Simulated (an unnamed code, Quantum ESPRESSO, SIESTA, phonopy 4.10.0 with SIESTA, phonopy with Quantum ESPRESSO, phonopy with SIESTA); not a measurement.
# BaSc (Pm-3m): converging finite-displacement phonons, part 3 of 3

Aim: how the phonons of BaSc (Pm-3m) from displaced cells move with one setting.

Quantum ESPRESSO 7.5; DFT PBE, plane waves, GBRV ultrasoft pseudopotentials (first level; the others are named where they enter).

So far, highest optical zone-centre mode (no LO-TO term) (cm⁻¹): step 5 (force constants by phonopy, Quantum ESPRESSO PBE (own cell)) 138; step 7 (from forces to phonons, shift 0.02 Å) 187; step 11 (force constants by phonopy, shift 0.005 Å) 187; step 14 (from forces to phonons, shift 0.05 Å) 187; step 17 (from forces to phonons, shift 0.1 Å) 187.

The structure was built from a prototype and need not be the compound's stable phase.

## 19. Forces on displaced atoms, shift 0.2 Å

Level of this step: DFT PBE, numerical atomic orbitals (SZP), PseudoDojo norm-conserving pseudopotentials converted to PSML (SIESTA).

Contents of forces.py:

```python
import os
import numpy as np
from ase.io import read, write
from ase.units import Rydberg
from ase.calculators.siesta import Siesta
from ase.calculators.siesta.parameters import Species
from glob import glob

def calculator(label):
    return Siesta(label='siesta', directory=label, command='mpirun -n 2 siesta < PREFIX.fdf > PREFIX.out', xc='PBE', basis_set='SZP',
                  energy_shift=0.01 * Rydberg, mesh_cutoff=800 * Rydberg, spin='non-polarized', pseudo_path=os.path.abspath('pseudo'), symlink_pseudos=True,
                  species=[Species(symbol=e, basis_set='SZP', pseudopotential=e + '.psml') for e in ['Ba', 'Sc']],
                  fdf_arguments={'kgrid.MonkhorstPack': ['10 0 0 0.0', '0 10 0 0.0', '0 0 10 0.0'], 'SCF.DM.Tolerance': 1e-6, 'MaxSCFIterations': 200, 'SCF.MustConverge': True,
                                 'ElectronicTemperature': '0.1 eV', 'SCF.Mixer.Weight': 0.2, 'SCF.Mixer.History': 8, 'Diag.ParallelOverK': True,
                                 'Grid.CellSampling': ['0.5 0.5 0.0', '0.5 0.0 0.5', '0.0 0.5 0.5']})

forces = []
for name in sorted(glob('POSCAR-*')):
    atoms = read(name, format='vasp')
    atoms.calc = calculator(name.replace('POSCAR', 'disp'))
    forces.append(atoms.get_forces())
    print(name, 'energy', round(atoms.get_potential_energy(), 6), 'eV  largest force', round(float(abs(forces[-1]).max()), 5), 'eV/A', flush=True)
np.save('forces.npy', np.array(forces))
```

Contents of POSCAR:

```
Ba Sc
 1.0000000000000000
     4.2615718999999999    0.0000000000000000    0.0000000000000000
     0.0000000000000000    4.2615718999999999    0.0000000000000000
     0.0000000000000000    0.0000000000000000    4.2615718999999999
 Ba  Sc 
   1   1
Direct
  0.0000000000000000  0.0000000000000000  0.0000000000000000
  0.5000000000000000  0.5000000000000000  0.5000000000000000
```

Contents of displace.py:

```python
import phonopy
from phonopy.interface.calculator import read_crystal_structure, write_supercells_with_displacements

cell, info = read_crystal_structure('POSCAR', interface_mode='vasp')
ph = phonopy.Phonopy(cell, supercell_matrix=[1, 1, 1], primitive_matrix='P')
ph.generate_displacements(distance=0.2)
write_supercells_with_displacements('vasp', ph.supercell, ph.supercells_with_displacements)
ph.save('phonopy_disp.yaml')
print(len(ph.supercells_with_displacements), 'displaced supercells of', len(ph.supercell), 'atoms')
```

Command:

```sh
$ python displace.py
$ python forces.py
```

Log:

```text
POSCAR-001 energy -2076.314922 eV  largest force 0.85786 eV/A
POSCAR-002 energy -2076.314926 eV  largest force 0.85804 eV/A
```

The largest force component is 0.86 eV/Å.

## 20. From forces to phonons, shift 0.2 Å

Contents of phonons.py:

```python
import numpy as np
import phonopy

ph = phonopy.load('phonopy_disp.yaml', produce_fc=False, is_nac=False)
f = np.load('forces.npy')
ph.forces = f - f.mean(axis=1, keepdims=True)
ph.produce_force_constants()
ph.symmetrize_force_constants()
ph.run_qpoints([[0, 0, 0]])
print('THz', np.round(ph.qpoints.frequencies[0], 3))
ph.set_irreps([0, 0, 0], degeneracy_tolerance=0.05)
ph.show_irreps()
```

Command:

```sh
$ python phonons.py
```

Log:

```text
THz [-0.    -0.     0.     5.564  5.564  5.564]

-------------------------------
  Irreducible representations
-------------------------------
q-point: [0. 0. 0.]
Point group: m-3m
Point group at q-point: m-3m

Original rotation matrices:

     1         2         3         4         5         6
 --------  --------  --------  --------  --------  --------
  1  0  0  -1  0  0   0 -1  0   0  1  0  -1  0  0   1  0  0
  0  1  0   0 -1  0   1  0  0  -1  0  0   0 -1  0   0  1  0
  0  0  1   0  0 -1   0  0  1   0  0 -1   0  0  1   0  0 -1

     7         8         9        10        11        12
 --------  --------  --------  --------  --------  --------
[...]
13        14        15        16        17        18
 --------  --------  --------  --------  --------  --------
[...]
37        38        39        40        41        42
[...]
43        44        45        46        47        48
[...]
Transformation matrix:

 1.000  0.000  0.000
 0.000  1.000  0.000
 0.000  0.000  1.000

[...]
C4        S4       C4^2       sgh       C2        sgd
[...]
C4^2       sgh       C2        sgd       C3        S6
[...]
C2        sgd       C3        S6        C4        S4
[...]
C3        S6        C2        sgd       C3        S6
[...]
C4        S4        C3        S6        C4        S4
[...]
C3        S6        C2        sgd       C3        S6
 --------  --------  --------  --------  --------  --------
[...]
C2        sgd       C3        S6        C4        S4
 --------  --------  --------  --------  --------  --------
[...]
0  0 -1   0  0  1   0  0 -1   0  0  1   0  0 -1   0  0  1
  0 -1  0   0  1  0  -1  0  0   1  0  0   0  1  0   0 -1  0

Character table:

  1 (  -0.000): T1u
    ( 3,   0.0) ( 3, 180.0) ( 1,   0.0) ( 1, 180.0) ( 1, 180.0) ( 1,   0.0)
    ( 1,   0.0) ( 1, 180.0) ( 1, 180.0) ( 1,   0.0) ( 1, 180.0) ( 1,   0.0)
    ( 1, 180.0) ( 1,   0.0) ( 1, 180.0) ( 1,   0.0) ( 0,   0.0) ( 0,   0.0)
[...]
4 (   5.564): T1u
[...]
( 0,   0.0) ( 0,   0.0) ( 1, 180.0) ( 1,   0.0) ( 0,   0.0) ( 0,   0.0)
    ( 1, 180.0) ( 1,   0.0) ( 0,   0.0) ( 0,   0.0) ( 1,   0.0) ( 1, 180.0)
```

The highest optical mode goes from 138 cm⁻¹ in the first run to 186 cm⁻¹ in the same cell.

## 21. Side by side: Quantum ESPRESSO PBE GBRV ultrasoft 40 (own cell) and SIESTA PBE SZP, shift 0.2 A

Numbers from this step:

```
root-mean-square difference : 47.34 cm⁻¹
largest difference          : 47.34 cm⁻¹
```

Optical modes, paired by symmetry label. Frequencies side by side, by row:

```
q (reciprocal lattice)  mode  Quantum ESPRESSO PBE GBRV ultrasoft 40 (own cell) (cm⁻¹)  SIESTA PBE SZP, shift 0.2 A (cm⁻¹)
                 0 0 0     4                                                     138.2                               185.6
                 0 0 0     5                                                     138.2                               185.6
                 0 0 0     6                                                     138.2                               185.6
```

The largest difference on the solved modes is 47.3 cm⁻¹, 34 % of the first level's highest frequency, on a mode that goes from 138 to 186 cm⁻¹.

## 22. All levels side by side

Results are set side by side.

Optical modes at the zone centre, no LO-TO term. Levels:

```csv
level,volume (Å³/atom),highest (cm⁻¹),median (cm⁻¹),lowest optical (cm⁻¹),imaginary modes
Quantum ESPRESSO PBE GBRV ultrasoft 40 (own cell),38.7,138.2,138.2,138.2,0
"SIESTA PBE SZP, shift 0.02 A",38.7,186.9,186.9,186.9,0
"SIESTA PBE SZP, shift 0.005 A",38.7,186.7,186.7,186.7,0
"SIESTA PBE SZP, shift 0.05 A",38.7,186.8,186.8,186.8,0
"SIESTA PBE SZP, shift 0.1 A",38.7,186.6,186.6,186.6,0
"SIESTA PBE SZP, shift 0.2 A",38.7,185.6,185.6,185.6,0
```

The highest mode spans 138.2 to 186.9 cm⁻¹ over the rows.

## 23. Outcome

| Quantity | Value |
| --- | --- |
| space group after relaxation | Pm-3m |
| highest and lowest optical mode, Quantum ESPRESSO PBE GBRV ultrasoft 40 (own cell) | 138 and 138 cm⁻¹ |
| highest and lowest optical mode, SIESTA PBE SZP, shift 0.02 A | 187 and 187 cm⁻¹ |
| highest and lowest optical mode, SIESTA PBE SZP, shift 0.005 A | 187 and 187 cm⁻¹ |
| highest and lowest optical mode, SIESTA PBE SZP, shift 0.05 A | 187 and 187 cm⁻¹ |
| highest and lowest optical mode, SIESTA PBE SZP, shift 0.1 A | 187 and 187 cm⁻¹ |
| highest and lowest optical mode, SIESTA PBE SZP, shift 0.2 A | 186 and 186 cm⁻¹ |
| highest optical zone-centre mode (no LO-TO term) (first level) | 138.2 cm⁻¹ |

In words: Beside shift 0.02 A, shift 0.005 A, shift 0.05 A and shift 0.1 A hold all modes within the tolerance of 1 cm⁻¹, while shift 0.2 A moves one by 1.3 cm⁻¹. Against the plane-wave reference shift 0.02 A misses by 35 % of its highest frequency (root mean square), an offset that the series doesn't resolve (program, basis, potentials). With Quantum ESPRESSO PBE the optical modes of BaSc at the zone centre lie at 138 cm⁻¹, so it is stable at Γ. No row of the table has an imaginary mode at the zone centre; other wavevectors were not solved. All members share one cell. Only the limit of small shifts gives harmonic frequencies; anharmonic terms grow as the square of the shift, soonest in soft modes. Linewidths and thermal expansion are left out. Spin-orbit coupling is left out, which can matter for the heavy elements here. In a metal the frequencies hang on the k mesh and the smearing, most of all near Kohn anomalies. The runs are without spin polarisation, although the cell has an odd electron count or an open d or f shell, so a magnetic state was not tested. The structure is a hypothetical one, built on a prototype. The electrons are smeared by 0.1 eV in the forces, which acts like an electron temperature; in a metal or semimetal, modes can move by several per cent with it and with the k mesh.

[Host names and launcher messages were left out of these logs when they were recorded.]

[Logs are printed without paths, hosts, clocks, repeated set-up lines and the standing remarks that a program may print on its own settings, such as how far it seeks lower states.]

[Hosts, paths, dates, database ids (printed as entryN), source tags and the programs' standing remarks are cut or masked in the printed files.]
